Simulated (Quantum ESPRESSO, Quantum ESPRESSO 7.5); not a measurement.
**In2Te2, 1 layer: a series in the field along the normal**

Aim: how the results for In2Te2, 1 layer change with the field along the normal.

Method: plane-wave DFT, PBE, GBRV ultrasoft pseudopotentials (geometry by pw.x at PBE-D3(BJ), GBRV ultrasoft), in Quantum ESPRESSO 7.5.

## Step 1: Starting point

The cell holds 4 atoms: 2 Te and 2 In. Cell: a = 4.415 Å, b = 4.415 Å, c = 22.299 Å, α = 90.0°, β = 90.0°, γ = 120.0°. It derives from In2Te2. Vacuum lies along c.

Set-up: Cell and atoms are relaxed without a field with a D3(BJ) correction and then held. Sawtooth field with dipole correction, 17 Å of vacuum in the starting cell, Fermi-Dirac smearing of 0.002 Ry; bands along a path at each field.

Members -0.05, 0.1, -0.1, 0.2, -0.2, 0.3 and -0.3 took the same steps and show in the table alone.

## Step 2: Relaxing cell and ions of the reference

What the set-up leaves free in this member is relaxed.

ref.relax.in reads:

```
&control
  prefix = 'ref.relax'
  outdir = './out'
  pseudo_dir = './pseudo'
  nstep = 80
  forc_conv_thr = 0.0004
  calculation = 'vc-relax'
  etot_conv_thr = 1e-06
/
&system
  ibrav = 0
  nat = 4
  ntyp = 2
  ecutwfc = 50
  ecutrho = 250
  vdw_corr = 'grimme-d3'
  dftd3_version = 4
  occupations = 'smearing'
  smearing = 'fd'
  degauss = 0.004
/
&electrons
  conv_thr = 1e-09
  mixing_beta = 0.4
  electron_maxstep = 120
  mixing_mode = 'plain'
/
&ions
/
&cell
  cell_dofree = '2Dxy'
  press_conv_thr = 0.3
/
ATOMIC_SPECIES
  Te  127.6000  te_pbe_v1.uspp.F.UPF
  In  114.8180  in_pbe_v1.4.uspp.F.UPF
CELL_PARAMETERS angstrom
  4.41480000000000 0.00000000000000 0.00000000000000
  -2.20740000000000 3.82332895262754 0.00000000000000
  0.00000000000000 0.00000000000000 22.29933350320773
ATOMIC_POSITIONS crystal
  Te  0.333333333300 0.666666666700 0.381177311814
  In  0.000000000000 0.000000000000 0.436320966732
  In  0.000000000000 0.000000000000 0.563679033268
  Te  0.333333333300 0.666666666700 0.618822688186
K_POINTS automatic
  6 6 1 0 0 0
```

Launch:

```
OMP_NUM_THREADS=1 mpirun -n 4 pw.x -nk 2 -in ref.relax.in > ref.relax.out
```

The program printed:

```text
Program PWSCF v.7.5 starts
[citation notice left out]

     Parallel version (MPI & OpenMP), running on       4 processor cores
     Number of MPI processes:                 4
     Threads/MPI process:                     1

     MPI processes distributed on     1 nodes
[...]
Current dimensions of program PWSCF are:
     Max number of different atomic species (ntypx) = 10
     Max number of k-points (npk) =  40000
     Max angular momentum in pseudopotentials (lmaxx) =  4
     Message from routine setup:
     using ibrav=0 with symmetry is DISCOURAGED, use correct ibrav instead

     K-points division:     npool     =       2
     R & G space division:  proc/nbgrp/npool/nimage =       2
     Subspace diagonalization in iterative solution of the eigenvalue problem:
     a serial algorithm will be used

     Parallelization info
     --------------------
     sticks:   dense  smooth     PW     G-vecs:    dense   smooth      PW
     Min         594     477    135                84676    60697    9279
     Max         595     478    136                84689    60722    9284
     Sum        1189     955    271               169365   121419   18563

     Using Slab Decomposition

     bravais-lattice index     =            0
     lattice parameter (alat)  =       8.3428  a.u.
     unit-cell volume          =    2540.0437 (a.u.)^3
     number of atoms/cell      =            4
     number of atomic types    =            2
     number of electrons       =        38.00
     number of Kohn-Sham states=           23
     kinetic-energy cutoff     =      50.0000  Ry
     charge density cutoff     =     250.0000  Ry
     scf convergence threshold =      1.0E-09
     mixing beta               =       0.4000
     number of iterations used =            8  plain     mixing
     energy convergence thresh.=      1.0E-06
     force convergence thresh. =      4.0E-04
     press convergence thresh. =      3.0E-01
     Exchange-correlation=  SLA  PW   PBX  PBC
                           (   1   4   3   4   0   0   0)
     nstep                     =           80

     celldm(1)=   8.342763  celldm(2)=   0.000000  celldm(3)=   0.000000
     celldm(4)=   0.000000  celldm(5)=   0.000000  celldm(6)=   0.000000

     crystal axes: (cart. coord. in units of alat)
               a(1) = (   1.000000   0.000000   0.000000 )
               a(2) = (  -0.500000   0.866025   0.000000 )
               a(3) = (   0.000000   0.000000   5.051040 )

     reciprocal axes: (cart. coord. in units 2 pi/alat)
               b(1) = (  1.000000  0.577350 -0.000000 )
               b(2) = (  0.000000  1.154701  0.000000 )
               b(3) = (  0.000000 -0.000000  0.197979 )

     PseudoPot. # 1 for Te read from file:
     ./pseudo/te_pbe_v1.uspp.F.UPF
     Pseudo is Ultrasoft + core correction, Zval =  6.0
     Generated by new atomic code, or converted to UPF format
     Using radial grid of  891 points,  5 beta functions with:
                l(1) =   0
                l(2) =   0
                l(3) =   1
                l(4) =   1
                l(5) =   2
     Q(r) pseudized with  6 coefficients,  rinner =    1.800   1.800   1.800
                                                       1.800   1.800

     PseudoPot. # 2 for In read from file:
     ./pseudo/in_pbe_v1.4.uspp.F.UPF
     Pseudo is Ultrasoft + core correction, Zval = 13.0
     Generated by new atomic code, or converted to UPF format
     Using radial grid of  889 points,  6 beta functions with:
                l(1) =   0
                l(2) =   0
                l(3) =   1
                l(4) =   1
                l(5) =   2
                l(6) =   2
     Q(r) pseudized with  6 coefficients,  rinner =    1.400   1.400   1.400
                                                       1.400   1.400

     atomic species   valence    mass     pseudopotential
     Te                6.00   127.60000     Te( 1.00)
     In               13.00   114.81800     In( 1.00)

     12 Sym. Ops. (no inversion) found

   Cartesian axes

     site n.     atom                  positions (alat units)
         1        Te     tau(   1) = (  -0.0000000   0.5773503   1.9253420  )
         2        In     tau(   2) = (   0.0000000   0.0000000   2.2038749  )
         3        In     tau(   3) = (   0.0000000   0.0000000   2.8471656  )
         4        Te     tau(   4) = (  -0.0000000   0.5773503   3.1256984  )

     --------------------------------------------
     DFT-D3 Dispersion Correction (3-body terms):
     --------------------------------------------
       Reference C6 values for interpolation:

         atom   Coordination number   C6
         In         0.000          1515.48
         In         0.963          1357.98
         In         1.938           855.83
         In         2.935           621.66
         Te         0.000           851.07
         Te         0.981           850.20
         Te         1.964           837.16

       Values used:

         atom   Coordination number  R0_AB[au]  C6      C8
         Te         2.986            3.676    837.16  84978.06
         In         4.025            4.027    621.66  91928.95
         In         4.025            4.027    621.66  91928.95
         Te         2.986            3.676    837.16  84978.06

         Molecular C6 ( Ry / a.u.^6 ) =     11604.84

     number of k points=     7  Fermi-Dirac smearing, width (Ry)=  0.0040
                       cart. coord. in units 2pi/alat
        k(    1) = (   0.0000000   0.0000000   0.0000000), wk =   0.0555556
        k(    2) = (   0.0000000   0.1924501   0.0000000), wk =   0.3333333
        k(    3) = (   0.0000000   0.3849002   0.0000000), wk =   0.3333333
        k(    4) = (   0.0000000  -0.5773503   0.0000000), wk =   0.1666667
        k(    5) = (   0.1666667   0.2886751   0.0000000), wk =   0.3333333
        k(    6) = (   0.1666667   0.4811252   0.0000000), wk =   0.6666667
        k(    7) = (   0.3333333   0.5773503   0.0000000), wk =   0.1111111

     Dense  grid:   169365 G-vectors     FFT dimensions: (  45,  45, 216)

     Smooth grid:   121419 G-vectors     FFT dimensions: (  40,  40, 192)

     Estimated max dynamical RAM per process >     208.36 MB

     Estimated total dynamical RAM >     792.08 MB

     Initial potential from superposition of free atoms

     starting charge      34.9996, renormalised to      38.0000

     negative rho (up, down):  6.127E-04 0.000E+00
     Starting wfcs are   26 randomized atomic wfcs

     total cpu time spent up to now is        1.4 secs

     per-process dynamical memory:    81.1 Mb

     Self-consistent Calculation
[...]
!    total energy              =    -320.12187165 Ry
[...]
Total force =     0.011597     Total SCF correction =     0.000008
[...]
number of bfgs steps    =   3
[...]
new trust radius        =       0.0151354691 bohr
[...]
!    total energy              =    -320.12212902 Ry
[...]
Total force =     0.012166     Total SCF correction =     0.000051
[...]
number of bfgs steps    =   4
[...]
WARNING: bfgs curvature condition failed, Theta= 0.922
     new trust radius        =       0.0166490161 bohr
[...]
!    total energy              =    -320.12245310 Ry
[...]
Total force =     0.011991     Total SCF correction =     0.000027
[...]
number of bfgs steps    =   5
[...]
new trust radius        =       0.0249735241 bohr
[...]
!    total energy              =    -320.12295227 Ry
[...]
Total force =     0.010880     Total SCF correction =     0.000016
[...]
number of bfgs steps    =   6
[...]
new trust radius        =       0.0374602861 bohr
[...]
!    total energy              =    -320.12362377 Ry
[...]
Total force =     0.008541     Total SCF correction =     0.000046
[...]
number of bfgs steps    =   7
[...]
new trust radius        =       0.0561904292 bohr
[...]
!    total energy              =    -320.12434833 Ry
[...]
Total force =     0.004810     Total SCF correction =     0.000005
[...]
number of bfgs steps    =   8
[...]
new trust radius        =       0.0622377654 bohr
[...]
!    total energy              =    -320.12467321 Ry
[...]
Total force =     0.003204     Total SCF correction =     0.000003
[...]
number of bfgs steps    =   9
[...]
new trust radius        =       0.0056090879 bohr
[...]
!    total energy              =    -320.12469749 Ry
[...]
Total force =     0.002948     Total SCF correction =     0.000004
[...]
number of bfgs steps    =  10
[...]
new trust radius        =       0.0061699967 bohr
[...]
!    total energy              =    -320.12472977 Ry
[...]
Total force =     0.002846     Total SCF correction =     0.000024
[...]
number of bfgs steps    =  11
[...]
new trust radius        =       0.0092549951 bohr
[...]
!    total energy              =    -320.12476823 Ry
[...]
Total force =     0.002853     Total SCF correction =     0.000004
[...]
number of bfgs steps    =  12
[...]
new trust radius        =       0.0138824927 bohr
[...]
Self-consistent Calculation

     iteration #  1     ecut=    50.00 Ry     beta= 0.40
     Davidson diagonalization with overlap
     ethr =  1.00E-06,  avg # of iterations =  5.0

     negative rho (up, down):  3.985E-04 0.000E+00

     total cpu time spent up to now is      135.2 secs

     total energy              =    -320.12477818 Ry
     estimated scf accuracy    <       0.00006220 Ry

[...]
iteration #  8     ecut=    50.00 Ry     beta= 0.40
[...]
negative rho (up, down):  3.967E-04 0.000E+00

[...]
End of self-consistent calculation

          k = 0.0000 0.0000 0.0000 ( 15263 PWs)   bands (ev):

   -15.4579 -15.2861 -15.2861 -15.2017 -15.2017 -15.1894 -15.1894 -15.0381
   -15.0381 -14.9277 -12.2436 -12.1225  -6.3497  -4.1810  -1.5360  -1.5360
    -1.4245  -1.4245  -1.3106   0.3259   1.1997   2.6606   2.6606

          k =-0.0000 0.1969 0.0000 ( 15206 PWs)   bands (ev):

   -15.4534 -15.3102 -15.2863 -15.2078 -15.2055 -15.1924 -15.1796 -15.0515
   -15.0396 -14.9145 -12.0316 -11.9177  -6.2901  -4.3335  -2.7880  -2.5275
    -1.8777  -1.7258  -1.2790   1.1174   1.5472   2.6661   2.9807

          k =-0.0000 0.3937 0.0000 ( 15148 PWs)   bands (ev):

   -15.4448 -15.3556 -15.2879 -15.2456 -15.2126 -15.1726 -15.1599 -15.0691
   -15.0425 -14.8929 -11.5262 -11.4385  -6.4811  -5.3240  -3.7557  -2.8220
    -2.4114  -2.2102  -1.7272   0.7665   0.9332   2.7735   2.8298

          k = 0.0000-0.5906 0.0000 ( 15182 PWs)   bands (ev):

   -15.4405 -15.3772 -15.2890 -15.2644 -15.2160 -15.1622 -15.1499 -15.0755
   -15.0440 -14.8832 -11.2059 -11.1433  -6.8466  -5.9667  -3.6588  -2.6329
    -2.6305  -2.4144  -2.2960   0.3607   0.9163   2.4385   2.4731

          k = 0.1705 0.2953 0.0000 ( 15221 PWs)   bands (ev):

   -15.4467 -15.3428 -15.2894 -15.2340 -15.2079 -15.1808 -15.1673 -15.0636
   -15.0431 -14.8982 -11.6675 -11.5709  -6.3490  -4.9470  -3.4773  -2.7805
    -2.7426  -2.4779  -1.4660   1.3785   1.6868   2.4094   3.2796

          k = 0.1705 0.4922 0.0000 ( 15146 PWs)   bands (ev):

   -15.4392 -15.3730 -15.2941 -15.2595 -15.2088 -15.1702 -15.1560 -15.0698
   -15.0479 -14.8841 -11.2162 -11.1516  -6.7170  -5.7674  -3.7052  -3.1874
    -3.1673  -2.5017  -2.1009   0.9934   1.3741   2.4877   3.2064

[...]
the Fermi energy is    -0.4498 ev

!    total energy              =    -320.12480207 Ry
     estimated scf accuracy    <          4.5E-11 Ry
     smearing contrib. (-TS)   =      -0.00000001 Ry
     internal energy E=F+TS    =    -320.12480206 Ry

     The total energy is F=E-TS. E is the sum of the following terms:
     one-electron contribution =   -1162.06626247 Ry
     hartree contribution      =     595.40481679 Ry
     xc contribution           =    -104.41713397 Ry
     ewald contribution        =     351.02280228 Ry
     DFT-D3 Dispersion         =      -0.06902469 Ry

     convergence has been achieved in   8 iterations

     negative rho (up, down):  3.967E-04 0.000E+00

     Forces acting on atoms (cartesian axes, Ry/au):

     atom    1 type  1   force =    -0.00000000    0.00000000   -0.00041407
     atom    2 type  2   force =     0.00000000    0.00000000    0.00167442
     atom    3 type  2   force =     0.00000000    0.00000000   -0.00167442
     atom    4 type  1   force =    -0.00000000    0.00000000    0.00041407

     Total force =     0.002439     Total SCF correction =     0.000046

     Computing stress (Cartesian axis) and pressure

     negative rho (up, down):  3.967E-04 0.000E+00
          total   stress  (Ry/bohr**3)                   (kbar)     P=       -0.11
   0.00000022  -0.00000000  -0.00000000            0.03       -0.00       -0.00
  -0.00000000   0.00000022   0.00000000           -0.00        0.03        0.00
   0.00000000   0.00000000  -0.00000263            0.00        0.00       -0.39

     Energy error            =      3.4E-05 Ry
     Gradient error          =      1.7E-03 Ry/Bohr
     Cell gradient error     =      3.2E-02 kbar

     number of scf cycles    =  14
     number of bfgs steps    =  13

     enthalpy           old  =    -320.1247682250 Ry
     enthalpy           new  =    -320.1248020748 Ry

     CASE: enthalpy          _new < enthalpy          _old

     new trust radius        =       0.0042313339 bohr
     new conv_thr            =            4.2E-11 Ry

     new unit-cell volume =   2425.38159 a.u.^3 (   359.40447 Ang^3 )
     density =      2.24006 g/cm^3

CELL_PARAMETERS (angstrom)
   4.314003378   0.000000000   0.000000000
  -2.157001689   3.736036517   0.000000000
   0.000000000   0.000000000  22.299333503

ATOMIC_POSITIONS (crystal)
Te               0.3333333333
```

Wall time 3.1 min (4 MPI ranks of AMD EPYC 9B45 (Zen 5), shared host); peak memory 0.97 GiB.

Step by step:

| step | energy less that of the first step (eV) | largest force (eV/Å) | volume (Å³) |
| --- | --- | --- | --- |
| 1 | 0.0000 | 0.7826 | 376.40 |
| 2 | -0.0341 | 0.5025 | 376.63 |
| 3 | -0.0585 | 0.3018 | 376.61 |
| 4 | -0.0685 | 0.1554 | 376.06 |
| 5 | -0.0720 | 0.1917 | 375.40 |
| 6 | -0.0764 | 0.2007 | 374.53 |
| 7 | -0.0832 | 0.1895 | 373.06 |
| 8 | -0.0923 | 0.1538 | 370.67 |
| 9 | -0.1022 | 0.0845 | 366.84 |
| 10 | -0.1066 | 0.0578 | 362.27 |
| 11 | -0.1069 | 0.0469 | 361.86 |
| 12 | -0.1073 | 0.0414 | 361.40 |
| 13 | -0.1079 | 0.0505 | 360.73 |
| 14 | -0.1083 | 0.0431 | 359.71 |
| 15 | -0.1084 | 0.0233 | 359.40 |
| 16 | -0.1085 | 0.0041 | 359.37 |
| 17 | -0.1085 | 0.0004 | 359.43 |
| 18 | -0.1078 | 0.0002 | 359.43 |

| cell as run | before | after | change |
| --- | --- | --- | --- |
| a (Å) | 4.415 | 4.314 | -2.3 % |
| b (Å) | 4.415 | 4.314 | -2.3 % |

The atoms that moved most (Å, along periodic axes as changes of fractional coordinates times the final cell, across vacuum about the mean position):

| atom | dx | dy | dz | length |
| --- | --- | --- | --- | --- |
| Te4 | 0.000 | 0.000 | 0.151 | 0.151 |
| Te1 | 0.000 | 0.000 | -0.151 | 0.151 |
| In3 | 0.000 | 0.000 | -0.026 | 0.026 |
| In2 | 0.000 | 0.000 | 0.026 | 0.026 |

Final coordinates:

```xyz
4
Lattice="4.3141 0.0000 0.0000 -2.1571 3.7362 0.0000 0.0000 0.0000 22.2993" Properties=species:S:1:pos:R:3
Te    0.0000    2.4908    8.3485
In    0.0000    0.0000    9.7558
In    0.0000    0.0000   12.5435
Te    0.0000    2.4908   13.9508
```

 The last row is no step: it is a fresh SCF in the final cell with a new plane-wave basis, +1 meV from the row before.

Read from the output:

- free energy: -4355.5193 eV
- Fermi energy: -0.4474 eV

(Continued in part 2 of 4.)

[Logs are printed without paths, hosts, clocks, repeated set-up lines and the standing remarks that a program may print on its own settings, such as how far it seeks lower states.]

[Hosts, paths, dates, database ids (printed as entryN), source tags and the programs' standing remarks are cut or masked in the printed files.]

[Maps of the electrostatic potential energy from the unnamed code leave out the sawtooth potential of an applied field or a dipole correction, so their vacuum need not be flat; planar profiles and work functions include it.]
